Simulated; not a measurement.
# Liquid Al2O3 at 3000 K (175 atoms): cost and accuracy of settings, part 2 of 2

Aim: see how far forces, energy, pressure and gap of liquid Al2O3 at 3000 K (175 atoms) move when the settings change, and what each change costs. A setting counts as converged where the r.m.s. difference of forces stays under 1 % of the r.m.s. force.

Kohn-Sham DFT, PBE, PAW (set soft_2), plane waves.

The cell: 70 Al and 105 O. The starting topology of bonds comes from the classical model. Only the Γ point is sampled, in a cell whose shortest periodic width is 13 Å.

So far. Step 5 (Support functions medium): Forces differ from the reference by 1.1 meV/Å r.m.s., 0.035 % of their size, well within a tolerance of 1 %; the energy by -4.3 meV/atom. It took 4.3 min and 16 cycles; the reference's time can't be set against it, since the two runs asked for unlike analyses. Step 6 (Dispersion D3(BJ)): Forces differ from the reference by 9.7 meV/Å r.m.s., 0.31 % of their size; the pressure by -2.2 GPa.

## Step 8: The reference in detail

The comparisons rest on this run, so its electronic structure is set out here.

Neighbours are counted within 2.49 Å (O-Al).

Length of the force by element and coordination:

```csv
element,coordination,atoms,mean length of the force (eV/Å),spread,least,most
Al,all,70,5.42,3.02,0.347,15.6
Al,3,8,7.13,3.67,2.71,12.7
Al,4,35,5.27,2.82,0.347,15.6
Al,5,23,5.23,3.07,1.42,13.7
Al,6,4,4.46,1.36,2.43,6.19
O,all,105,4.04,2.59,0.290,13.9
O,1,1,11.0,0,11.0,11.0
O,2,26,4.58,3.03,0.290,11.2
O,3,62,3.82,2.22,0.930,13.9
O,4,16,3.57,2.53,1.29,9.71
```

Löwdin charges by element and coordination (they lack the spilled electrons, 0.043 e an atom on average):

| element | coordination | atoms | mean charge (e) | spread | least | most |
| --- | --- | --- | --- | --- | --- | --- |
| Al | all | 70 | 1.34 | 0.0516 | 1.24 | 1.49 |
| Al | 3 | 8 | 1.42 | 0.0544 | 1.31 | 1.49 |
| Al | 4 | 35 | 1.34 | 0.0444 | 1.24 | 1.44 |
| Al | 5 | 23 | 1.33 | 0.0357 | 1.28 | 1.39 |
| Al | 6 | 4 | 1.29 | 0.0447 | 1.24 | 1.35 |
| O | all | 105 | -0.824 | 0.0353 | -0.900 | -0.736 |
| O | 1 | 1 | -0.858 | 0 | -0.858 | -0.858 |
| O | 2 | 26 | -0.840 | 0.0316 | -0.891 | -0.736 |
| O | 3 | 62 | -0.823 | 0.0333 | -0.900 | -0.76 |
| O | 4 | 16 | -0.801 | 0.035 | -0.899 | -0.760 |

States in the cell by windows of 1 eV, zero at the Fermi level; the larger projections on atomic orbitals stand beside the total:

| from (eV) | to (eV) | total | O p | Al p | Al s |
| --- | --- | --- | --- | --- | --- |
| -10 | -9 | 4.6 | 3.6 | 0.3 | 0.6 |
| -9 | -8 | 20.4 | 15.6 | 1.7 | 2.4 |
| -8 | -7 | 46.6 | 35.4 | 4.2 | 5.7 |
| -7 | -6 | 65.5 | 51.1 | 7.1 | 5.2 |
| -6 | -5 | 84.6 | 68.3 | 10.3 | 3.6 |
| -5 | -4 | 96.8 | 81.9 | 10.0 | 2.2 |
| -4 | -3 | 109.6 | 97.5 | 7.6 | 1.5 |
| -3 | -2 | 103.6 | 95.4 | 4.6 | 0.9 |
| -2 | -1 | 73.6 | 69.1 | 2.3 | 0.4 |
| -1 | 0 | 24.8 | 23.6 | 0.6 | 0.1 |
| 0 | 1 | 2.6 | 0.5 | 0.6 | 1.1 |
| 1 | 2 | 6.7 | 1.6 | 2.0 | 2.1 |
| 2 | 3 | 13.9 | 2.9 | 4.8 | 4.1 |
| 3 | 4 | 25.4 | 4.8 | 9.8 | 6.9 |
| 4 | 5 | 38.0 | 6.6 | 17.0 | 8.6 |

Between -23 and -10 eV lie 210 more states.

The levels nearest the highest filled one (over half full), pooled over k-points and spins:

| level less the highest filled one (eV) | occupation |
| --- | --- |
| -0.327 | 2 |
| -0.273 | 2 |
| -0.260 | 2 |
| -0.118 | 2 |
| -0.0099 | 2 |
| 0 | 2 |
| 0.832 | 0 |
| 1.46 | 0 |
| 1.85 | 0 |
| 2.30 | 0 |
| 2.32 | 0 |
| 2.67 | 0 |

Valence density in the ac plane at fractional y = 0.013, with atoms of Al and O within 0.2 Å of it. It is the smooth field of the valence electrons, not physical close to the nuclei.

Ten steps, logarithmic in the rise over the least value, from '0' (0.0 e/Å³) to '9' (6.5 e/Å³), each cell a mean:
```
321111112211135775311123322233322233
322332100111112332111111234543211223
235775321122111011234322357874210012
247998532233211012456432357874200000
136887431122210012455421235543100000
123443332111100011223221122322100000
322123455421011232111333322333211123
864223565421134664323566533443322357
985212344321246876323577532333212479
763211222221235664212455421111112357
333343321111222332111222211110011223
124677532112211111221112355432111111
124687542223221124553113689853212222
323455321122211146775223689863223454
422222100011111135764322345532234666
321112211012332223443211111111123554
111124432135776422112333210001222222
000134442247998532213444310012333210
111223321135786433323343210012333211
455432222113443223221222110011221123
799742344432211122111233321011211135
899743478864223443212578742123332235
565422479974236886323699853234432223
332211356653247998422467642244432222
```
Columns run along a (12.9 Å), rows up along c (12.9 Å). Atoms in or near the plane, at fractional coordinates: Al at (0.90, 0.15), Al at (0.53, 0.73), Al at (0.26, 0.53), Al at (0.25, 0.79), O at (0.24, 0.07), O at (0.36, 0.26), O at (0.44, 0.02), O at (0.04, 0.11), O at (0.73, 0.45), O at (0.64, 0.06), O at (0.11, 0.84).

Electrostatic potential energy in the ac plane at fractional y = 0.013, with atoms of Al and O within 0.2 Å of it. With pseudopotentials it is smooth inside the atoms' cores, unlike the true potential.

Ten even steps from '0' (-30 eV) to '9' (11 eV), each cell a mean:
```
544578999999998447999999888876678998
545468999999999999999998888877789987
755347998899999999999999983158999998
983001765568999999977999982049999999
997214656656899998767899987789999999
999888755646899985555688865578899999
998899876668999975676578754467888899
368999877899999776555667876677755663
028999999999996127888743798888644430
469999986567898569999988999998765664
888999854554789999988889999999888888
888634755654689999875457887899888998
998512775556899998754545610277678999
999888998889999995114446610155457889
988899999999999986446678998875457647
998899999999999986556789999987788889
999999999997336864554799999999999999
999999999993001764554799999999999999
999998899997324665557899999999866678
888876679999755546789999999997556557
301455578998646646899999999987457657
200476741159865568999832489998755578
867899830039997236999600179988888899
877889986689994003999854699877788999
```
Columns run along a (12.9 Å; values clipped at the 3rd and 97th percentile), rows up along c (12.9 Å). Atoms in or near the plane, at fractional coordinates: Al at (0.90, 0.15), Al at (0.53, 0.73), Al at (0.26, 0.53), Al at (0.25, 0.79), O at (0.24, 0.07), O at (0.36, 0.26), O at (0.44, 0.02), O at (0.04, 0.11), O at (0.73, 0.45), O at (0.64, 0.06), O at (0.11, 0.84).

Mean Löwdin charges: Al +1.34, O -0.82 e (they miss 0.90 % of the electrons, so they add up to more than the cell's charge). The largest share in the top eV of filled states is O p (96 % of the projected weight), and in the lowest eV of empty states Al s (37 % of the projected weight).

## Step 9: Local order

These statistics describe the geometry on which the runs were made.

Density 2.78 g/cm³, 12.18 Å³ an atom.

g(r), total and by pair (bins of 0.2 Å):

```csv
r (Å),total,O-O,O-Al,Al-Al
1.40,0.13,0.00,0.27,0.00
1.60,1.36,0.00,2.83,0.00
1.80,1.77,0.00,3.69,0.00
2.00,1.11,0.00,2.31,0.00
2.20,0.41,0.12,0.72,0.15
2.40,0.58,0.94,0.45,0.18
2.60,0.95,1.77,0.32,1.00
2.80,1.33,2.46,0.47,1.36
3.00,1.16,1.92,0.43,1.65
3.20,1.05,1.25,0.64,1.81
3.40,1.01,0.92,0.81,1.79
3.60,0.89,0.68,1.05,0.86
3.80,1.01,0.65,1.31,0.90
4.00,0.96,0.61,1.25,0.91
4.20,1.01,0.79,1.35,0.47
4.40,1.05,0.74,1.35,0.82
4.60,1.01,0.93,1.11,0.92
4.80,1.03,0.97,1.09,0.96
5.00,0.96,1.15,0.80,0.99
5.20,1.07,1.39,0.81,1.15
5.40,0.96,1.28,0.71,0.97
5.60,1.00,1.15,0.86,1.13
5.80,1.02,1.04,0.94,1.21
6.00,0.97,0.84,1.04,1.08
6.20,0.99,0.88,1.06,1.02
```

Bonds by pair of elements; cutoffs follow the first minimum of g(r), held within bounds set by covalent radii, and pairs that aren't listed don't count as bonded:

```csv
pair A-B,cutoff (Å),bonds,mean length (Å),spread (Å),shortest (Å),B about A,A about B
O-Al,2.49,303,1.89,0.232,1.46,2.89,4.33
```

How many atoms have how many bonded neighbours:

```csv
element,mean,1,2,3,4,5,6
Al,4.33,0,0,8,35,23,4
O,2.89,1,26,62,16,0,0
```

Bond angles, per cent of each kind in bins of 5°:

```
angle (°)  O-Al-O  Al-O-Al
    55–60     0.0      0.3
    60–65     0.0      0.0
    65–70     0.8      1.3
    70–75     4.0      1.9
    75–80     6.1      2.6
    80–85     7.2      5.2
    85–90     8.8      5.8
    90–95     9.9      7.1
   95–100     9.0      5.5
  100–105     9.0      7.8
  105–110     6.3      6.5
  110–115     6.5      8.1
  115–120     7.6      6.5
  120–125     4.8      4.9
  125–130     4.6      9.7
  130–135     2.5      7.1
  135–140     1.7      4.2
  140–145     1.1      3.9
  145–150     1.1      3.6
  150–155     2.1      3.9
  155–160     2.9      1.3
  160–165     2.9      1.0
  165–170     0.8      0.3
  170–175     0.2      0.6
  175–180     0.2      0.6
```

Bond angles (no mean is given where the spread exceeds 20°):

```
  angle  count  mean (°)  spread (°)
 O-Al-O    524         -           -
Al-O-Al    308         -           -
```

Oxygen atoms by the number of network formers (Si, P, Ge, B, Al, As, Ga) bound to them:

| network formers bound to O | O atoms | per cent |
| --- | --- | --- |
| 0 | 0 | 0 |
| 1 | 1 | 1 |
| 2 | 26 | 24.8 |
| 3 | 62 | 59 |
| 4 | 16 | 15.2 |

Network units: each former by its oxygen neighbours and how many of them bridge to another former:

| former | O neighbours | bridging O | atoms |
| --- | --- | --- | --- |
| Al | 3 | 2 | 1 |
| Al | 3 | 3 | 7 |
| Al | 4 | 4 | 35 |
| Al | 5 | 5 | 23 |
| Al | 6 | 6 | 4 |

Bond length by coordination (bonds to H left out):

```csv
element,coordination,atoms,mean bond length (Å)
Al,3,8,1.74
Al,4,35,1.87
Al,5,23,1.91
Al,6,4,2.00
O,1,1,1.46
O,2,26,1.76
O,3,62,1.88
O,4,16,2.02
```

Rings of the network by King's shortest-path rule, up to 12 atoms, one path for each pair of neighbours; H, halogens, alkali and alkaline-earth atoms are left out, and the last column divides by all other atoms, bonded or not:

```csv
ring size (atoms),rings,per network atom
4,53,0.303
6,101,0.577
8,108,0.617
10,55,0.314
12,11,0.063
```

First main peaks of g(r), for some of the pairs, lie near 2.8 Å (O-O), 1.8 Å (O-Al) and 3.2 Å (Al-Al). With the cutoffs above, 50 % of Al atoms have 4 and 59 % of O atoms have 3 bonded neighbours. 25 % of the oxygens bridge two formers (Al) and 1 % are non-bridging; 59 % join three; 15 % join four. The commonest Al unit has 4 oxygens, 4 of them shared with other formers (35 of 70 atoms). Bonds at O atoms with 2 neighbours average 1.76 Å, against 2.02 Å at those with 4. Rings of 8 atoms are the most common (33 % of those counted); sizes run from 4 to 12, where the search stops.

Local excerpt of 16 atoms (numbers count through the whole input) about O168, which has 4 bonded neighbours where the commonest count for O is 3; x, y, z are measured from there.

| atom | x | y | z | distance (Å) | bonds | Löwdin charge (e) | Fx | Fy | Fz (eV/Å) |
| --- | --- | --- | --- | --- | --- | --- | --- | --- | --- |
| O168 | 0.00 | 0.00 | 0.00 | 0.00 | 4 | -0.85 | 5.12 | 4.86 | -5.32 |
| Al44 | -0.76 | -0.91 | 0.95 | 1.52 | 3 | 1.41 | -1.28 | -4.40 | 3.31 |
| Al56 | 1.88 | 0.13 | 0.13 | 1.89 | 4 | 1.38 | -0.35 | 2.25 | 7.06 |
| Al13 | -0.99 | 1.77 | -0.49 | 2.08 | 5 | 1.39 | 6.63 | 2.87 | 0.04 |
| Al29 | 0.68 | -0.68 | -2.21 | 2.41 | 5 | 1.30 | 4.19 | 1.05 | 5.23 |
| O106 | 0.40 | -2.08 | 1.52 | 2.61 | 3 | -0.87 | 0.35 | 7.05 | 1.82 |
| O137 | 2.22 | 0.15 | -1.42 | 2.64 | 3 | -0.83 | 0.72 | -0.76 | -5.33 |
| O171 | 0.61 | 2.36 | -1.02 | 2.65 | 3 | -0.84 | 0.37 | 0.40 | -3.06 |
| O128 | -0.52 | 0.36 | -2.64 | 2.72 | 3 | -0.81 | -2.01 | -0.83 | -0.49 |
| O151 | -2.44 | 1.23 | -0.43 | 2.76 | 3 | -0.86 | -7.73 | -2.30 | -0.43 |
| O119 | -2.10 | -0.65 | 1.71 | 2.78 | 2 | -0.85 | -3.77 | 0.66 | 4.49 |
| O135 | 1.99 | 1.89 | 1.23 | 3.01 | 3 | -0.79 | -0.61 | -2.87 | 0.61 |
| O132 | 0.22 | 0.27 | 3.04 | 3.06 | 3 | -0.82 | -3.32 | 1.34 | -1.60 |
| O85 | 0.15 | -2.34 | -2.04 | 3.11 | 3 | -0.78 | -2.12 | -0.34 | 0.85 |
| O73 | 2.76 | -0.97 | 1.35 | 3.23 | 3 | -0.80 | -3.36 | 2.74 | 1.16 |
| O169 | -0.61 | 3.08 | 0.96 | 3.29 | 3 | -0.85 | 3.20 | -1.97 | -6.00 |

The column of bonds counts only the pairs O-Al within 2.49 Å; other neighbours, such as metal atoms beside each other in a compound, aren't counted, and periodic images can show an atom twice.

## Step 10: Results

| Quantity | Value |
| --- | --- |
| free energy per atom | -556.1631 eV/atom |
| pressure | 8.141 GPa |
| r.m.s. force component | 3.121 eV/Å |
| gap (highest filled to lowest empty level) | 0.8319 eV |
| wall time of the 5 DFT runs | 12 min |

In words: No finished run tests a higher cutoff or a denser k-mesh on its own, so convergence there is open. Of the numerical variants, support functions medium (0.035 %) stays within 1 % of the reference. Among the changes of functional, dispersion, potentials or spin set against this reference, functional PBEsol moves the forces most, by 58 meV/Å r.m.s. (1.9 %). At 175 atoms the run with support functions medium takes roughly 3.4 times the time of plane waves (whose run also made extra analyses, so the like-for-like ratio is larger), in 16 SCF cycles against 12. In energy the support functions at preset levels lie below plane waves at 420 eV. Their grid holds more waves than that cutoff, so part of the difference is likely the reference's own basis error.

In the run with charge +1 (spin polarised): the moment of 0.95 μB falls short of a whole electron because smearing spreads the odd electron over both spins. In the reference run: the highest filled and lowest empty levels differ by 0.832 eV (at Γ alone); a semilocal functional tends to put such gaps too low. In a disordered cell it changes from sample to sample and from frame to frame. With the cutoffs above, 50 % of Al atoms have 4 and 59 % of O atoms have 3 bonded neighbours. 25 % of the oxygens bridge two formers (Al) and 1 % are non-bridging; 59 % join three; 15 % join four.

What to keep in mind: In the spin-polarised runs the search for a state of lower energy was switched off. The force components of 3.1 eV/Å r.m.s. hold both thermal displacement and the mismatch between the potential that made the cell and DFT. The pressure of 8.1 GPa is that of one thermal frame, in which the classical model's bond lengths enter as well as the volume, without the kinetic term. Charged cells carry a uniform neutralising background, with no correction for images.

Measured cost of this study's runs, whether or not they are used above (SCF and DOS, Al2O3, 175 atoms, k-mesh 1×1×1), all on 4 threads of Arm Neoverse V2, shared host:

| level | charge | cutoff | wall time |
| --- | --- | --- | --- |
| PBE | 0 | 420 eV | 75 s |
| PBE, spin-polarised | +1 | 420 eV | 4.2 min |
| PBEsol | 0 | 420 eV | 76 s |
| PBE, medium-accuracy support functions | 0 | 464 eV | 4.3 min |
| PBE+D3(BJ) | 0 | 420 eV | 73 s |

[Logs are printed without paths, hosts, clocks, repeated set-up lines and the standing remarks that a program may print on its own settings, such as how far it seeks lower states.]

[Hosts, paths, dates, database ids (printed as entryN), source tags and the programs' standing remarks are cut or masked in the printed files.]
